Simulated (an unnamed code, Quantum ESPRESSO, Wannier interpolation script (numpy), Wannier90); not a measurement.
# Berry curvature and Hall response of 1T MoBr2 monolayer, part 3 of 3

Wanted: a Wannier model of 1T MoBr2 monolayer with spin–orbit coupling, checked against the run, and its Hall response.

Quantum ESPRESSO and Wannier90; PBE, plane waves, spinors with spin–orbit coupling; Wannier interpolation.

So far. Step 4 (The state with spin–orbit coupling): The run ends ferromagnetic, in the typed pattern.

**11. Interpolation on dense meshes**

Level of this step: Wannier interpolation of PBE plane-wave DFT on spinors with spin-orbit coupling, PseudoDojo norm-conserving fully relativistic potentials; rigid bands, intrinsic parts; majority spin along the axis (Wannier interpolation script (numpy)).

Now the model is summed over the zone. Several meshes show the convergence; the finer ones use the symmetry of the state to skip equivalent points.

A script takes Wannier90's subspace and gauge as they are, with no iterations of its own, and reads the exact spin matrices. Pairs of states closer than 0.02 eV are damped in the spin and orbital sums (the key broadening serves the optics alone). Meshes are rounded to multiples of the Wannier mesh, and the results are averaged over the point group, which imposes its zeros and equalities. The cell holds 16.2 Å along the normal, vacuum included. Logs give S/cm of that cell; tables and results give the sheet's conductance, and components with a current or field along the normal have no meaning. The axis is that of the majority spin, which the programs print as a positive magnetization.

File berry.in:

```
seed = w
model = wannier90
reduce_mesh = true
fermi_energy = 1.26688
temperature = 100
threads = 4
electrons = 20
moments = -0.000 -0.000 1.537  0.000 -0.000 0.016  0.000 -0.000 0.016
meshes = 52 52 1  108 108 1  164 164 1
outer_window = -16.41 18.63
frozen_window = -16.41 3.41
broadening = 0.1
plane = -0.5 -0.5 -0.0  1 0 0  0 1 0
plane_points = 61
node_window = 0.2
node_mesh = 14
```

Run with:

```
python berry.py berry.in
```

The program printed:

```text
Wannier interpolation of Berry-phase quantities

 bands 94, functions 28, k-points 16 (4 4 1), neighbours 8
 states in the outer window: 78 to 93; frozen: 25 to 27
 subspace: Omega_I = 34.4274 A^2 [...]; least singular value of the projections 2.27e-01; [...]; share on the trial orbitals 0.9692
 total spread 43.0939 A^2
   n      centre (A)                     spread (A^2)
   1    0.0000    0.0000    8.0800     3.1725
   2    0.0000    0.0000    8.0800     2.8900
   3    0.0000    0.0000    8.0800     1.3474
   4    0.0000    0.0000    8.0800     1.5726
   5    0.0000    0.0000    8.0800     1.4013
   6    0.0000    0.0000    8.0800     1.5145
[...]
sums are averaged over 12 operations of the point group (6 with time reversal)
 Fermi level of the model for 20 electrons at 100 K: 1.2763 eV (+9 meV from the typed one)
 model ready after 1 s

 anomalous Hall conductivity at the Fermi level (S/cm)
   mesh            T = 0: yz          zx          xy    |  T: yz          zx          xy       seconds   points summed
   52   52    1          0.0         0.0        66.8  |         0.0         0.0        71.7       0.9      2704
  108  108    1          0.0         0.0        74.6  |         0.0         0.0        73.4       0.4      1200
  164  164    1          0.0         0.0        67.2  |         0.0         0.0        72.3       0.9      2576
 mesh 52 52 1: spin Hall z:xy x:yz y:zx      29.5      -2.3      -1.8; orbital    -536.6    -109.4     471.9; Nernst   0.000   0.000   0.292
 mesh 108 108 1: spin Hall z:xy x:yz y:zx      30.2      -2.3      -1.8; orbital    -543.0    -109.4     480.2; Nernst   0.000   0.000   0.307
 mesh 164 164 1: spin Hall z:xy x:yz y:zx      29.7      -2.3      -1.8; orbital    -537.8    -109.3     474.7; Nernst   0.000   0.000   0.298
 largest part removed by the averaging on the shifted mesh 52 52 1 (noise of model and mesh): ahc 0, shc 0, ohc 4

 at the Fermi level, T = 100 K: states below 20.000, density of states 1.035 /eV a cell
 anomalous Nernst conductivity yz zx xy (A/(m K)):     0.000     0.000     0.298
 plasma energies xx yy zz (eV):    1.947    1.947    0.000
 spin moment of the model (muB):    0.000    0.000    1.994
 orbital moment about the atoms (muB):   0.0000   0.0000   0.0110
 spin Hall conductivity ((hbar/e) S/cm); rows current, columns field
   x        -1.1        0.0        0.0
             0.0        1.1       -2.3
             0.0        1.8        0.0
   y         0.0        1.1        2.3
             1.1        0.0        0.0
            -1.8        0.0        0.0
   z         0.0       29.7        0.0
           -29.7        0.0        0.0
             0.0        0.0        0.0
 orbital (atom-centred) Hall conductivity ((hbar/e) S/cm); rows current, columns field
   x      -135.9        0.0        0.0
             0.0      135.9     -109.3
             0.0     -474.7        0.0
   y         0.0      135.9      109.3
           135.9        0.0        0.0
           474.7        0.0        0.0
   z         0.0     -537.8        0.0
           537.8        0.0        0.0
             0.0        0.0        0.0
[...]
curvature map on 61 x 61 points: largest |Omega| x y z (A^2)        0.5        0.4      100.1

 touching points of neighbouring bands within 0.2 eV: 0 found (0 s; the search isn't exhaustive)
    k (fractional)              lower band  E-EF (eV)  Chern number

 done after 4 s
```

The job ended after 4.6 s (4 threads of Arm Neoverse V2, shared host; peak memory 0.16 GiB).

The model follows the run's bands within 1.5 eV of the Fermi energy to 17 meV r.m.s. and 76 meV at worst, inside the 50 and 400 meV that were set as limits.

On the meshes from coarse to fine the Hall conductance at 100 K reads 0.299, 0.306 and 0.302 e²/h. The last step changes it by about 1 %, so at the Fermi energy the sum has settled for this model.

On the meshes from coarse to fine the spin Hall component z:xy at 100 K reads 0.123, 0.126 and 0.124 (hbar/e) e²/h. The value is small, and the last step changes it by about 0.002.

T = 100 K, mesh [164, 164, 1]. The anomalous Hall conductivity, xy by shift of the Fermi energy, zero at the neutral filling:

```csv
shift of the Fermi energy (eV),"anomalous Hall conductivity, xy (e²/h)"
-1.50,-0.698
-1.40,-0.245
-1.35,-0.024
-1.25,0.083
-1.20,0.068
-1.10,-0.018
-1.00,-0.016
-0.95,0.01
-0.85,0.118
-0.75,0.559
-0.70,0.553
-0.60,0.553
-0.55,0.892
-0.45,-0.05
-0.35,-0.014
-0.30,-0.123
-0.20,0.141
-0.10,1.26
-0.05,0.692
0.00,0.302
0.05,0.121
0.10,0.015
0.20,-0.101
0.30,-0.182
0.35,-0.216
0.45,-0.229
0.55,0.024
0.60,-0.336
0.70,-0.581
0.75,-0.662
0.85,-1.08
0.95,-0.8
1.00,-0.507
1.10,-1.39
1.20,-0.099
1.25,0.028
1.35,0.435
1.40,0.306
1.50,0.457
```

T = 100 K, mesh [164, 164, 1]. The anomalous Nernst conductivity, xy by shift of the Fermi energy, zero at the neutral filling:

shift of the Fermi energy (eV), anomalous Nernst conductivity, xy (nA/K) and a bar from the least value:
```
    -1.50       2.06 ##############################
    -1.40      -0.74 #################
    -1.35      -0.24 ###################
    -1.25       0.00 ####################
    -1.20       0.05 #####################
    -1.10       0.10 #####################
    -1.00      -0.04 ####################
    -0.95      -0.06 ####################
    -0.85      -0.21 ####################
    -0.75       1.34 ###########################
    -0.70      -0.44 ##################
    -0.60      -2.18 ##########
    -0.55       0.82 ########################
    -0.45       0.28 ######################
    -0.35      -0.02 ####################
    -0.30       0.87 ########################
    -0.20      -0.60 ##################
    -0.10      -0.06 ####################
    -0.05       1.13 ##########################
     0.00       0.48 #######################
     0.05       0.26 ######################
     0.10       0.15 #####################
     0.20       0.09 #####################
     0.30       0.07 #####################
     0.35       0.06 #####################
     0.45      -0.10 ####################
     0.55       0.21 #####################
     0.60       1.17 ##########################
     0.70      -0.06 ####################
     0.75       0.29 ######################
     0.85      -4.42 
     0.95       0.66 ########################
     1.00      -2.86 #######
     1.10      -2.67 ########
     1.20      -0.17 ####################
     1.25      -0.09 ####################
     1.35       0.04 #####################
     1.40       0.25 ######################
     1.50      -0.48 ##################
```

Bands and moments of 0 K. Anomalous Nernst conductivity, xy against T:

```csv
T (K),"anomalous Nernst conductivity, xy (nA/K)"
50,0.236
100,0.482
150,0.763
200,1.06
300,1.51
400,1.71
500,1.71
```

T = 100 K, mesh [164, 164, 1]. Spin Hall conductivity, z:xy against shift of the Fermi energy, zero at the neutral filling:

```csv
shift of the Fermi energy (eV),"spin Hall conductivity, z:xy ((hbar/e) e²/h)"
-1.50,0.276
-1.40,0.115
-1.30,-0.033
-1.20,-0.039
-1.10,0.003
-1.00,0
-0.90,-0.037
-0.80,-0.124
-0.65,-0.634
-0.55,-0.53
-0.45,-0.121
-0.35,-0.005
-0.25,-0.082
-0.15,0.253
-0.05,0.299
0.00,0.124
0.05,0.038
0.15,-0.042
0.25,-0.085
0.35,-0.12
0.45,-0.131
0.55,-0.028
0.65,-0.509
0.80,-0.531
0.90,-0.985
1.00,-0.266
1.10,-0.083
1.20,0.143
1.30,0.114
1.40,-0.171
1.50,-0.086
```

The orbital current is built from atom-centred L of all projected shells; its size, and at times its sign, hang on that choice and on the model.

T = 100 K, mesh [164, 164, 1]. Orbital Hall conductivity, z:xy against shift of the Fermi energy, zero at the neutral filling:

```csv
shift of the Fermi energy (eV),"orbital Hall conductivity, z:xy ((hbar/e) e²/h)"
-1.50,-0.764
-1.40,-1.51
-1.30,-2.41
-1.20,-2.82
-1.10,-3.00
-1.00,-2.69
-0.90,-2.31
-0.80,-1.76
-0.65,-1.87
-0.55,-1.31
-0.45,-0.509
-0.35,-0.336
-0.25,-0.541
-0.15,-0.88
-0.05,-1.80
0.00,-2.24
0.05,-2.39
0.15,-2.38
0.25,-2.33
0.35,-2.28
0.45,-2.33
0.55,-2.40
0.65,-1.72
0.80,-0.562
0.90,-0.798
1.00,-0.565
1.10,-1.08
1.20,-0.435
1.30,0.174
1.40,0.745
1.50,0.086
```

Sign(Ω) log10(1 + |Ω|/Å²), Ω along z of the filled states over k along [1.0, 0.0, 0.0] and k along [0.0, 1.0, 0.0].

Values, 12 rows by 16 columns, each cell a mean:
```
 0.02  0.02  0.02 -0.05 -0.21 -0.01  0.02  0.02  0.02  0.02  0.02  0.01 -0.01  0.02  0.02  0.02
 0.02  0.02  0.02  0.01 -0.48 -0.50  0.02  0.02  0.02  0.02  0.02  0.03 -0.01  0.00  0.03  0.02
-0.04  0.00  0.02  0.01 -0.02 -0.23 -0.11  0.01  0.01  0.02  0.00 -0.04 -0.01 -0.01 -0.01  0.00
-0.11 -0.56 -0.42 -0.06 -0.01 -0.09  0.09 -0.02  0.00 -0.05 -0.52 -0.54 -0.05  0.02  0.03  0.01
 0.02 -0.02 -0.17 -0.21 -0.02  0.15  0.50  0.40  0.19  0.00 -0.23 -0.13  0.01  0.02  0.02  0.02
 0.02  0.02  0.02  0.00 -0.05  0.21  0.55  0.35  0.43  0.44 -0.08  0.00  0.01  0.02  0.02  0.02
 0.02  0.02  0.02  0.01  0.00 -0.08  0.44  0.43  0.35  0.55  0.21 -0.05  0.00  0.02  0.02  0.02
 0.02  0.02  0.02  0.01 -0.13 -0.23  0.00  0.19  0.40  0.50  0.15 -0.02 -0.21 -0.17 -0.02  0.02
 0.01  0.03  0.02 -0.05 -0.54 -0.52 -0.05  0.00 -0.02  0.09 -0.09 -0.01 -0.06 -0.42 -0.56 -0.11
 0.00 -0.01 -0.01 -0.01 -0.04  0.00  0.02  0.01  0.01 -0.11 -0.23 -0.02  0.01  0.02  0.00 -0.04
 0.02  0.03  0.00 -0.01  0.03  0.02  0.02  0.02  0.02  0.02 -0.50 -0.48  0.01  0.02  0.02  0.02
 0.02  0.02  0.02 -0.01  0.01  0.02  0.02  0.02  0.02  0.02 -0.01 -0.21 -0.05  0.02  0.02  0.02
```
Columns: k along [1.0, 0.0, 0.0] from -0.5 to 0.5; rows upwards: k along [0.0, 1.0, 0.0] from -0.5 to 0.5.

**12. Spin Hall conductivity by postw90**

postw90 gives one component by its own formula, as a check of size and sign.

File w.win:

```
(the same file with)
berry = true
berry_task = shc
shc_method = qiao
berry_kmesh = 48 48 1
shc_alpha = 1
shc_beta = 2
shc_gamma = 3
kubo_adpt_smr = false
kubo_smr_fixed_en_width = 0.1
fermi_energy_min = 0.2669
fermi_energy_max = 2.2669
fermi_energy_step = 0.1
```

Run with:

```
OMP_NUM_THREADS=1 mpirun -n 4 postw90.x w > shc.out
```

The program printed:

```text
[excerpt: banners, tables of k-points and intermediate centres left out]
                                    SYSTEM
                                    ------
                              Lattice Vectors (Ang)
                    a_1     3.718103   0.000000  -0.000000
                    a_2    -1.859051   3.219971   0.000000
                    a_3    -0.000000   0.000000  16.160000
                   Unit Cell Volume:     193.47050  (Ang^3)
                        Reciprocal-Space Vectors (Ang^-1)
                    b_1     1.689890   0.975659   0.000000
                    b_2    -0.000000   1.951317  -0.000000
                    b_3     0.000000   0.000000   0.388811
 *----------------------------------------------------------------------------*
 |   Site       Fractional Coordinate          Cartesian Coordinate (Ang)     |
 +----------------------------------------------------------------------------+
 | mo   1   0.00000   0.00000   0.50000   |    0.00000   0.00000   8.08000    |
 | br   1   0.33333   0.66667   0.59546   |   -0.00000   2.14665   9.62259    |
 | br   2   0.66667   0.33333   0.40454   |    1.85905   1.07332   6.53741    |
 *----------------------------------------------------------------------------*
 *-------------------------------- POSTW90 -----------------------------------*
 |  Number of Wannier Functions               :                28             |
 |  Number of electrons per state             :                 1             |
 |  Scissor shift applied to conduction bands :             0.000             |
 |  Number of valence bands                   :       not defined             |
 |  Fermi energy     :      21 steps from    0.267 to    2.267 eV             |
 |  Output verbosity (1=low, 5=high)          :                 1             |
[... cut ...]
 | Completeness relation is fully satisfied [Eq. (B1), PRB 56, 12847 (1997)]  |
 +----------------------------------------------------------------------------+
 |                  b_k Vectors (Ang^-1) and Weights (Ang^2)                  |
 |                  ----------------------------------------                  |
 |            No.         b_k(x)      b_k(y)      b_k(z)        w_b           |
 |            ---        --------------------------------     --------        |
 +----------------------------------------------------------------------------+
 |                           b_k Directions (Ang^-1)                          |
 |                           -----------------------                          |
 |            No.           x           y           z                         |
 |            ---        --------------------------------                     |
 +----------------------------------------------------------------------------+
 Reading restart information from file w.chk :
 written on   at 23:13:59 ... done
 Reading overlaps from w.mmn in get_AA_R
 Computed and read Wannier centres different. This can happen for guiding_centres=T
 Reading spin matrices from w.spn in get_SS_R : Created
 Reading spin matrices from w.spn in get_SHC_R : Created
 Reading overlaps from w.mmn in get_SHC_R
 Properties calculated in module  b e r r y
   * Spin Hall Conductivity
     Qiao's SHC (Phys.Rev.B 98.214402)
     Fermi energy scan
 Calculation started
 Interpolation grid: 48 48 1
 Using fixed smearing
       fixed smearing width    0.100 eV
 Output data files related to Spin Hall conductivity:
   * w-shc-fermiscan.dat
 All done: postw90 exiting
```

T = 0 K, mesh [48, 48, 1]. Table of spin Hall conductivity, z:xy by shift of the Fermi energy, zero at the Fermi energy typed for the model:

```csv
shift of the Fermi energy (eV),"spin Hall conductivity, z:xy ((hbar/e) e²/h)"
-1.000,0.009
-0.900,-0.03
-0.800,-0.108
-0.700,-0.302
-0.600,-0.586
-0.500,-0.248
-0.400,-0.055
-0.300,-0.001
-0.200,0.02
-0.100,0.195
0.000,0.083
0.100,0.004
0.200,-0.06
0.300,-0.092
0.400,-0.119
0.500,-0.105
0.600,-0.108
0.700,-0.31
0.800,-0.22
0.900,-0.48
1.000,-0.103
```

The scan is centred on the Fermi energy typed for the model. At zero temperature and on this coarse mesh it is a rough check: at zero shift it gives 0.083 against 0.124 from the script's dense sum.

**13. By hand**

The log gives 72.3 S/cm for a cell 16.16 Å high. A sheet's conductance is that value times the height: 72.3 S/cm × 16.16×10⁻⁸ cm = 1.169×10⁻⁵ S. One quantum is e²/h = 3.874×10⁻⁵ S, so the sheet carries 0.302 e²/h, whatever the vacuum.

**14. Outcome**

```yaml
state: ferromagnetic
anomalous_hall_conductivity_at_100_k_sigma_xy: 0.302 e²/h
anomalous_nernst_conductivity_at_100_k_alpha_xy: 0.481 nA/K
spin_hall_conductivity_z_xy_spin_current_field_at_100_k: 0.124 (hbar/e) e²/h
wannier_functions: 28, miss along the path 17 meV r.m.s. near the Fermi energy
```

In words: At 100 K the intrinsic Hall conductivity of the sheet is 0.302 e²/h. The spin Hall conductivity z:xy is 0.124 (hbar/e) e²/h. A shift of the Fermi energy by ±0.1 eV moves the largest component between 0.015 and 1.26 e²/h, so doping, disorder or another functional can change it much. The curvature on the map reaches about 100 Å². In the results only the spin Hall component with the spin along the moments is given; where spin–orbit splittings are small, it also hangs on the damping of close pairs (0.02 eV here). Only the intrinsic part is computed; wherever there are carriers, scattering adds side-jump and skew parts of either sign. The typed magnetic state was kept; it was not shown to be the lowest, and a real sample may order otherwise. Without a Hubbard U, semilocal functionals describe the d shells of such compounds poorly.

[Logs and program files are shortened in this print: banners, set-up blocks, solver, clock and traceback lines can be left out without a mark of their own.]

[Logs are printed without paths, hosts, clocks, repeated set-up lines and the standing remarks that a program may print on its own settings, such as how far it seeks lower states.]

[Hosts, paths, dates, database ids (printed as entryN), source tags and the programs' standing remarks are cut or masked in the printed files.]

[Where a cell is said to come from a database of computed structures, the database is the Materials Project.]

[Lattice constants of own cells that a recipe calls measured were typed without a cited source.]

[This study's Quantum ESPRESSO runs used version 7.5.]
